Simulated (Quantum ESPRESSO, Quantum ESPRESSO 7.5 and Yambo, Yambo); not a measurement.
# Excitons of GaN (honeycomb monolayer): kernels and approximations

Wanted: excitons and ε₂ of GaN (honeycomb monolayer), with cost.

Method: PBE and many-body steps on it, plane waves, in Quantum ESPRESSO 7.5 and Yambo 5.3.0.

### Step 1. The structure

The cell holds 2 atoms: 1 Ga and 1 N. Its edges and angles: a = 3.213 Å, b = 3.213 Å, c = 14.000 Å, α = 90.0°, β = 90.0°, γ = 120.0°. Vacuum lies along c.

The structure was relaxed with PBE. The runs that relaxed it are not among those shown.

### Step 2. Empty states on the mesh, 9×9×1 mesh, 67 bands

This step: Quantum ESPRESSO 7.5; DFT, PBE, plane waves, norm-conserving pseudopotentials.

The sums over transitions need many empty states on a uniform mesh; this step solves for them.

The input, pw.in:

```
&control
  calculation = 'nscf'
  prefix = 'x'
  outdir = 'o'
  pseudo_dir = 'pseudo'
/
&system
  ibrav = 0
  nat = 2
  ntyp = 2
  ecutwfc = 72.0
  nbnd = 67
  force_symmorphic = .true.
/
&electrons
  conv_thr = 1e-9
  electron_maxstep = 80
  diago_full_acc = .true.
  diago_thr_init = 5e-6
/
ATOMIC_SPECIES
  Ga 69.723 Ga.upf
  N 14.007 N.upf
CELL_PARAMETERS angstrom
  3.2128946138 0.0000000001 0.0000000000
  -1.6064473069 2.7824483552 0.0000000000
  0.0000000000 0.0000000000 14.0000000000
ATOMIC_POSITIONS crystal
  Ga 0.3333333333 0.6666666667 0.5000398363
  N 0.6666666667 0.3333333333 0.4999601637
K_POINTS automatic
  9 9 1 0 0 0
```

Started as:

```sh
OMP_NUM_THREADS=1 mpirun -n 8 pw.x -nk 4 -in pw.in > pw.out
```

What it wrote:

```text
Program PWSCF v.7.5 starts

     This program is part of the open-source Quantum ESPRESSO suite
     for quantum simulation of materials; please cite
         "P. Giannozzi et al., J. Phys.:Condens. Matter 21 395502 (2009);
         "P. Giannozzi et al., J. Phys.:Condens. Matter 29 465901 (2017);
         "P. Giannozzi et al., J. Chem. Phys. 152 154105 (2020);
     in publications or presentations arising from this work. More details at

     Atomic positions and unit cell read from directory:
     o/x.save/

     Message from routine setup:
[...]
30.2344  30.4106  31.1341

          k =-0.0000 0.2566 0.0000 (  8690 PWs)   bands (ev):

[...]
27.0197  27.3859  27.6294  27.7891  27.8168  28.1224  28.1305  28.3194
    28.3584  28.8974  29.4695  29.7826  30.5850  30.9574  31.3058  31.3073
    31.7395  31.7407  32.2724

          k =-0.0000 0.3849 0.0000 (  8718 PWs)   bands (ev):

     [... further k-points ...]

     highest occupied, lowest unoccupied level (ev):    -2.4503   -0.2760

     XML data file, pseudopotentials, collected wavefunctions

=------------------------------------------------------------------------------=
   JOB DONE.
=------------------------------------------------------------------------------=
```

Elapsed: 6.3 s, on 8 MPI ranks of Arm Neoverse V2, shared host; peak memory 0.6 GiB.

Numbers from this step:

| Item | Value |
| --- | --- |
| gap | 2.174 eV |
| k of the valence top | 0.3333, 0.3333, 0 |
| k of the conduction bottom | 0, 0, 0 |
| least direct gap | 2.507 eV |
| k points computed | 12 |
| lowest point of the top converged band, above the valence top | 33.58 eV |

On this mesh the gap is 2.174 eV.

The density comes from a self-consistent run that is not shown.

### Step 3. Conversion and set-up

This step: Yambo 5.3.0; conversion and set-up on PBE, plane waves, norm-conserving pseudopotentials.

The states are converted to the many-body program's format and the q mesh is built.

Started as:

```sh
(cd o/x.save; p2y > p2y.log; mv SAVE ../..); yambo > setup.log
```

What it wrote:

```text
 Yambo, version 5.3.0

 [02] CORE Variables Setup
 =========================

  [02.01] Unit cells
  ==================

  Cell kind             :  HCP
  Atoms in the cell     :  Ga  N
  number of Ga atoms    :  1
  number of N  atoms    :  1

  List of atomic masses
  Mass of Ga    :  69.72300
  Mass of N     :  14.00700

  List of atomic coordinates    : [cc]
  Ga1       : -0.30357E-09   3.5054       13.229      order 1
  N1       :   3.03575   1.75269  13.22703  order 2

  Alat factors          :   6.07149   5.25807  26.45617 [a.u.]
  Direct lattice volume :  844.5945 [a.u.]
[...]
K/Q-points units:
 rlu = crystal or reduced units; cc = cartesian coordinates; iku = interal k-units

 Q [ 1]         [rlu]:  0.000000  0.000000  0.000000
 Q [ 2]         [rlu]: -0.34085E-17  0.11111       0.0000
 Q [ 3]         [rlu]: -0.68169E-17  0.22222       0.0000
[...]
Q [ 8]         [rlu]:  0.111111  0.333333  0.000000
 Q [ 9]         [rlu]:  0.111111  0.444444  0.000000
 Q [10]         [rlu]:  0.222222  0.222222  0.000000
 Q [11]         [rlu]:  0.222222  0.333333  0.000000
 Q [12]         [rlu]:  0.333333  0.333333  0.000000

  [03.01] X indexes
  =================

   [03.01.01] Sigma indexes
   ========================

 [06] Game Over & Game summary
```

### Step 4. Screening and self-energy, 9×9×1 mesh, 67 bands, screening to 129.3 eV

G0W0 replaces the xc potential by the self-energy, built once from these orbitals. Only a window of levels is corrected, while the sums run over the empty bands that the input names.

This step: G0W0 on PBE, plane waves, norm-conserving pseudopotentials.

The input, gw1.in:

```
HF_and_locXC
gw0
dyson
ppa
em1d
rim_cut
rim_w
RandQpts= 3000000
RandGvec= 100 RL
CUTGeo= "slab z"
RandGvecW= 9 RL
EXXRLvcs= 72 Ry
VXCRLvcs= 288 Ry
Chimod= "HARTREE"
% BndsRnXp
 1 | 67 |
%
NGsBlkXp= 9.5 Ry
% LongDrXp
 1 | 1 | 0 |
%
% GbndRnge
 1 | 67 |
%
DysSolver= "n"
ExtendOut
PPAPntXp= 27.21138 eV
% QPkrange
 1 | 12 | 7 | 10 |
%
```

Started as:

```sh
OMP_NUM_THREADS=1 mpirun -n 8 yambo -F gw1.in -J gw1 -C gw1 > gw1.log
```

What it wrote:

```text
 Yambo, version 5.3.0

 [02] CORE Variables Setup
 =========================

  [... cell, symmetries and grids as in the set-up ...]

  [02.05] Energies & Occupations
  ==============================

  [X] === General ===
  [X] Electronic Temperature                        :  0.000000  0.000000 [eV K]
  [X] Bosonic    Temperature                        :  0.000000  0.000000 [eV K]
  [X] Finite Temperature mode                       : no
  [X] El. density                                   :  0.14382E+24 [cm-3]
[...]
Sc bands terminator                              : no
  Sx RL components                                 :   8789

  QP @ state[ 1 ] K range                          :   1  12
  QP @ state[ 1 ] b range                          :   7  10
  GF energies kind                                 : Perdew, Burke & Ernzerhof(X)+Perdew, Burke & Ernzerhof(C)
  GF WF`s kind                                     : Perdew, Burke & Ernzerhof(X)+Perdew, Burke & Ernzerhof(C)
  Xs energies kind                                 : Perdew, Burke & Ernzerhof(X)+Perdew, Burke & Ernzerhof(C)
  Xs WF`s kind                                     : Perdew, Burke & Ernzerhof(X)+Perdew, Burke & Ernzerhof(C)

 [14] Game Over & Game summary
```

This step gave:

```
G0W0 gap on the mesh                         : 3.892 eV
starting gap on the mesh                     : 2.174 eV
k of the valence top                         : 0.3333, 0.3333, 0
k of the conduction bottom                   : 0, 0, 0
least direct G0W0 gap on the computed points : 3.918 eV
```

The gap on the mesh goes from 2.17 eV to 3.89 eV, a correction of +1.72 eV.

The gap opens by 1.717 eV; the next steps shift the empty bands rigidly by 1.411 eV, the correction at the start's least direct gap.

### Step 5. Excitons

Light makes an electron and a hole together. The Bethe-Salpeter equation adds their screened attraction and their exchange, in a window of bands around the gap.

This step: Bethe-Salpeter equation on PBE with a scissors shift, plane waves, norm-conserving pseudopotentials.

The input, bse2.in:

```
optics
bss
bse
em1s
dipoles
rim_cut
rim_w
RandQpts= 3000000
RandGvec= 100 RL
CUTGeo= "slab z"
RandGvecW= 9 RL
Chimod= "HARTREE"
BSKmod= "SEX"
BSEmod= "resonant"
BSSmod= "d"
BSENGexx= 30 Ry
BSENGBlk= 6 Ry
% BSEQptR
 1 | 1 |
%
% BSEBands
 7 | 12 |
%
% BEnRange
 0 | 9 | eV
%
% BDmRange
 0.1 | 0.1 | eV
%
BEnSteps= 181
% BLongDir
 1 | 0 | 0 |
%
% BndsRnXs
 1 | 36 |
%
NGsBlkXs= 6 Ry
% LongDrXs
 1 | 1 | 0 |
%
% KfnQP_E
 1.411 | 1.0 | 1.0 |
%
WRbsWF
```

Started as:

```sh
OMP_NUM_THREADS=1 mpirun -n 8 yambo -F bse2.in -J bse2 -C bse2 > bse2.log
```

What it wrote:

```text
 Yambo, version 5.3.0

 [02] CORE Variables Setup
 =========================

  [... cell, symmetries and grids as in the set-up ...]

  [02.05] Energies & Occupations
  ==============================

  [X] === General ===
  [X] Electronic Temperature                        :  0.000000  0.000000 [eV K]
  [X] Bosonic    Temperature                        :  0.000000  0.000000 [eV K]
  [X] Finite Temperature mode                       : no
  [X] El. density                                   :  0.14382E+24 [cm-3]
  [X] Fermi Level                                   : -2.450325 [eV]

  [X] === Gaps and Widths ===
  [X] Conduction Band Min                           :  2.174299 [eV]
  [X] Valence Band Max                              :  0.000000 [eV]
  [X] Filled Bands                                  :   9
  [X] Empty Bands                                   :   10   67
  [X] Direct Gap                                    :  2.507032 [eV]
  [X] Direct Gap localized at k                     :  1
  [X] Indirect Gap                                  :  2.174299 [eV]
  [X] Indirect Gap between kpts                     :  12   1
  [X] Last valence band width                       :  1.345554 [eV]
  [X] 1st conduction band width                     :  3.094316 [eV]

 [03] Transferred momenta grid and indexing
 ==========================================

 [BZ sampling] Q-grid is User defined and/or read from the database

 IBZ Q-points                                      :  12
 BZ  Q-points                                      :   81

 K/Q-points units:
 rlu = crystal or reduced units; cc = cartesian coordinates; iku = interal k-units

 Q [ 1]         [rlu]:  0.000000  0.000000  0.000000
 Q [ 2]         [rlu]: -0.34085E-17  0.11111       0.0000
 Q [ 3]         [rlu]: -0.68169E-17  0.22222       0.0000
 Q [ 4]         [rlu]: -0.10225E-16  0.33333       0.0000
 Q [ 5]         [rlu]: -0.13634E-16  0.44444       0.0000
 Q [ 6]         [rlu]:  0.111111  0.111111  0.000000
 Q [ 7]         [rlu]:  0.111111  0.222222  0.000000
 Q [ 8]         [rlu]:  0.111111  0.333333  0.000000
 Q [ 9]         [rlu]:  0.111111  0.444444  0.000000
 Q [10]         [rlu]:  0.222222  0.222222  0.000000
 Q [11]         [rlu]:  0.222222  0.333333  0.000000
 Q [12]         [rlu]:  0.333333  0.333333  0.000000

  [03.01] X + BSE indexes
  =======================

   [03.01.01] Sigma indexes
   ========================

 [04] Coloumb potential Random Integration (RIM)
 ===============================================

 Performing RIM of v_slab

  [04.01] RIM initialization
  ==========================

  * Diagonal components only detected *

  8 x (sBL volume)        :  0.029007 [a.u.]
  sBZ random points       :  3000000
  Points outside the sBZ  :  24001124
  RL volume               :  0.293691 [a.u.]
  Integrated volume       :  0.293678 [a.u.]

  [04.02] RIM integrals
  =====================

  Gamma point sphere radius             :  0.031176 [a.u.]
  Points outside the sphere             :  2398760
  [Int_sBZ(q=0) 1/q^2]*(Vol_sBZ)^(-1/3) =:  7.241949
                                 should be <:  7.795600

  Summary of Coulomb integrals for non-metallic bands |Q|[au] RIM/Bare

  Q [1] 0.100000E-4 0.928979 * Q [2] 0.132773 0.898647
  Q [6] 0.229970 0.987339 * Q [3] 0.265547 0.998666
  Q [7] 0.351286 1.008532 * Q [4] 0.398320 1.009451
  Q [10] 0.459941 1.008860 * Q [8] 0.478722 1.008580
  Q [5] 0.531094 1.007625 * Q [11] 0.578746 1.006673
  Q [9] 0.608445 1.006172 * Q [12] 0.689911 1.004908
  Non-periodic chartesian directions : none
  Optical renormalization            :  26.45617 [au]
  Polarizability dimension           : length

 [05] Coloumb potential CutOffslab
 =================================

 Cut directionsZ
 Slab Cutoff:Z
 Symmetry test passed : yes

 [WARNING] [Xs] User bands 1-36 break level degeneracy

 [06] External/Internal QP corrections
 =====================================

 [QP_apply] Action to be applied: USER defined scissor

  [06.01]  QP corrections report
  ==============================

[...]
Brillouin Zone Q/K grids (IBZ/BZ)                :   12   81   12   81
  RL vectors                                       :  10775 [WF]
  Coulomb cutoff potential                         : slab z
  Electronic Temperature                           :  0.000000 [K]
  Bosonic    Temperature                           :  0.000000 [K]
  Static diel. fun.  energies                      : Perdew, Burke & Ernzerhof(X)+Perdew, Burke & Ernzerhof(C)
  wavefunctions                                    : Perdew, Burke & Ernzerhof(X)+Perdew, Burke & Ernzerhof(C)
  Global Gauge                                     : length
  X matrix size                                    :  243
  X band range                                     :    1   36
  X e/h energy range                               : -1.000000 -1.000000 [eV]
  X Time ordering                                  : T
  X Hxc Kernel                                     : HARTREE
  X Drude frequency                                :  0.000000  0.000000
  X poles                                          :  100.0000 [o/o]
  RL vectors in the sum                            :  10775
  [r,Vnl] included                                 : yes
  Field direction                                  :  0.707107E-5  0.707107E-5   0.00000
  BZ energy Double Grid                            : no
  BZ energy DbGd points                            : 0
  BZ Q point size factor                           : -1.000000
  X Optical Averaged directions                    : none

 [09] Bethe Salpeter Equation driver
 ===================================

 [WARNING] Coulomb cutoff at q=0. Default/Suggested Lkind= bar

  [09.01] Bethe Salpeter Equation @q1
  ===================================

   [09.01.01] Transition pre-analysis @q1
   ======================================

   [09.01.02] Transition Groups build-up @q1
   =========================================

   [BSK] Transition groups (total):   48
   [BSK] Size (resonant):   729
   [BSK]         (total):   729
   [BSK] N. of matrices :  1

   [09.01.03] Loading Dipoles @q1
   ==============================

   [09.01.04] Independent Particles properties @q1
   ===============================================

   Optical renormalization       :  26.45617 [a.u.]
   Polarizability dimension      : length

   ==========================================================

   [BSE] Exchange components :  2363
   [BSE] Correlation components :   243   715

    [09.01.05.01] RIM-W interpolation
    =================================

    [WARNING] RIM-W works only for 2D semiconductors with slab cutoff
    Found compatible q grid: 2D
    q_min[ 1 ]:  0.11111      0.66691E-11   0.0000     [rlu]
     0.111111  0.055556  0.000000 [iku]
    q_min[ 2 ]:  0.34085E-17  0.11111       0.0000     [rlu]
    -0.39933E-11  0.11111       0.0000     [iku]
    G-vectors :   9
    G-vectors loaded:   61
    Number of interpolated frequencies:  1

    Evaluating coefficients q = 0

    [09.01.05.02] RIM-W integrals
    =============================

    8 x (sBL volume)        :  0.029007 [a.u.]
    sBZ random points       :  3000000
    Points outside the sBZ  :  24001124
    RL volume               :  0.293691 [a.u.]
    Integrated volume       :  0.293678 [a.u.]

    [09.01.05.03] RIM integrals
    ===========================

    Comparison between head Wc = W - v averages: < Wc > [au] RIM-W/RIM

     < -Wc [Q = 1] > 0.127853E-1 0.877688E-5 * < -Wc [Q = 2] > 0.003416 0.003311
     < -Wc [Q = 3] > 0.729208E-3 0.717510E-3 * < -Wc [Q = 4] > 0.253898E-3 0.251005E-3
     < -Wc [Q = 5] > 0.113579E-3 0.112682E-3 * < -Wc [Q = 6] > 0.001038 0.001019
     < -Wc [Q = 7] > 0.357603E-3 0.353405E-3 * < -Wc [Q = 8] > 0.153919E-3 0.152713E-3
     < -Wc [Q = 9] > 0.770623E-4 0.766389E-4 * < -Wc [Q = 10] > 0.173527E-3 0.172260E-3
     < -Wc [Q = 11] > 0.907324E-4 0.903023E-4 * < -Wc [Q = 12] > 0.542646E-4 0.541098E-4

    Comparison between head Wc = W - v averages: < Wc > [au] RIM-W/RIM

     < -Wc [G = 1,G`=0] > 0.127853E-1 0.877688E-5 * < -Wc [G = 2,G`=0] >-0.961089E-3  0.00000
     < -Wc [G = 3,G`=0] >-0.961089E-3  0.00000 * < -Wc [G = 4,G`=0] > 0.563505E-4  0.00000
     < -Wc [G = 5,G`=0] > 0.563505E-4  0.00000 * < -Wc [G = 6,G`=0] >-0.340233E-4  0.00000
     < -Wc [G = 7,G`=0] >-0.340233E-4  0.00000 * < -Wc [G = 8,G`=0] > 0.145483E-5  0.00000
     < -Wc [G = 9,G`=0] > 0.145483E-5  0.00000

    [09.01.05.04] Screened interaction header I/O
    =============================================

    [09.01.05.05] Main kernel loop
    ==============================

    [09.01.05.06] Wave-Function Phases
    ==================================

    [BSE] WF phases found       :  87.96296 [o/o]

   [09.01.06] BSE solver(s) @q1
   ============================

   [SLK-Digonalization]  Pools        :  2
   [SLK-Digonalization]  BLACS grid   :  2  2

   [09.01.07] Diago Solver @q1
   ===========================

 [12] Game Over & Game summary
```

Numbers from this step:

- transitions in the window: 729
- direct gap of the transition levels: 3.918 eV
- lowest state: 2.550 eV
- first strong exciton (over a fiftieth of the strongest listed): 2.550 eV
- binding of the lowest state below the direct gap: 1.368 eV

The lowest state lies at 2.550 eV, 1.368 eV under the direct gap.

Lines within 3 meV are set at the lowest of them, and the highest group, which the list may cut short, is left out. Lines of the exciton spectrum (strongest = 100):

```
position (eV)  lines merged  strength, relative
        2.550             1                  24
        2.553             1                  33
        3.462             2                  35
        3.493             1                 0.0
        3.637             2                 0.1
        3.750             1                 0.0
        4.242             2                 100
        4.249             1                 0.0
        4.347             2                 7.6
        4.454             2                 0.0
        4.507             1                 0.0
        4.721             1                 0.0
        4.807             1                 0.0
        4.835             2                  18
        4.934             1                 0.0
        4.937             2                 0.0
```

The Im polarisability of the sheet has structure finer than the step of the table below, so its rows give means over 0.25 eV, whole bins alone (the curve runs from 0 to 9 eV). Peaks (eV: height): BSE 2.550: 9.85, 3.450: 6.33, 4.250: 18.0, 6.350: 5.89, 7.200: 3.81; no electron-hole interaction 3.900: 3.79, 4.850: 4.97, 6.650: 10.3, 7.150: 4.69, 7.950: 5.38, 8.650: 5.38.

Sheet polarisability (bohr); field along x; broadening 0.1 eV; transition window only. Limits: finite bands, cutoff and mesh; exchange with frozen shells missing; no spin-orbit coupling; exciton not shown settled in the k mesh. The Im polarisability of the sheet by photon energy; means over each step:

```
photon energy (eV)     BSE  no electron-hole interaction
              0.25  0.0419                        0.0142
              0.50  0.0498                        0.0156
              0.75  0.0606                        0.0172
              1.00  0.0760                        0.0191
              1.25  0.0994                        0.0214
              1.50   0.139                        0.0243
              1.75   0.214                        0.0279
              2.00   0.405                        0.0326
              2.25    1.24                        0.0388
              2.50    6.53                        0.0478
              2.75    2.82                        0.0615
              3.00   0.937                        0.0851
              3.25    1.84                         0.135
              3.50    4.54                         0.288
              3.75    1.68                          1.39
              4.00    3.63                          2.39
              4.25    13.0                         0.557
              4.50    3.75                         0.571
              4.75    2.80                          2.60
              5.00    1.90                          2.45
              5.25    1.26                         0.577
              5.50    1.06                         0.665
              5.75    1.02                         0.759
              6.00    1.26                          1.09
              6.25    4.30                          3.09
              6.50    3.41                          8.17
              6.75    1.13                          6.96
              7.00    1.52                          3.00
              7.25    2.57                          3.54
              7.50   0.656                          1.88
              7.75   0.410                          2.65
              8.00   0.891                          4.39
              8.25   0.618                          1.92
              8.50   0.440                          2.55
              8.75    1.10                          3.31
```

(Continued in part 2 of 4.)

[Paths, hosts, dates, memory and timing lines, banners, echoed tables and standing remarks are left out of the program output.]

[Logs are printed without paths, hosts, clocks, repeated set-up lines and the standing remarks that a program may print on its own settings, such as how far it seeks lower states.]

[Runs of the session that timed out or met a known fault of the program may be left out.]

[Hosts, paths, dates, database ids (printed as entryN), source tags and the programs' standing remarks are cut or masked in the printed files.]
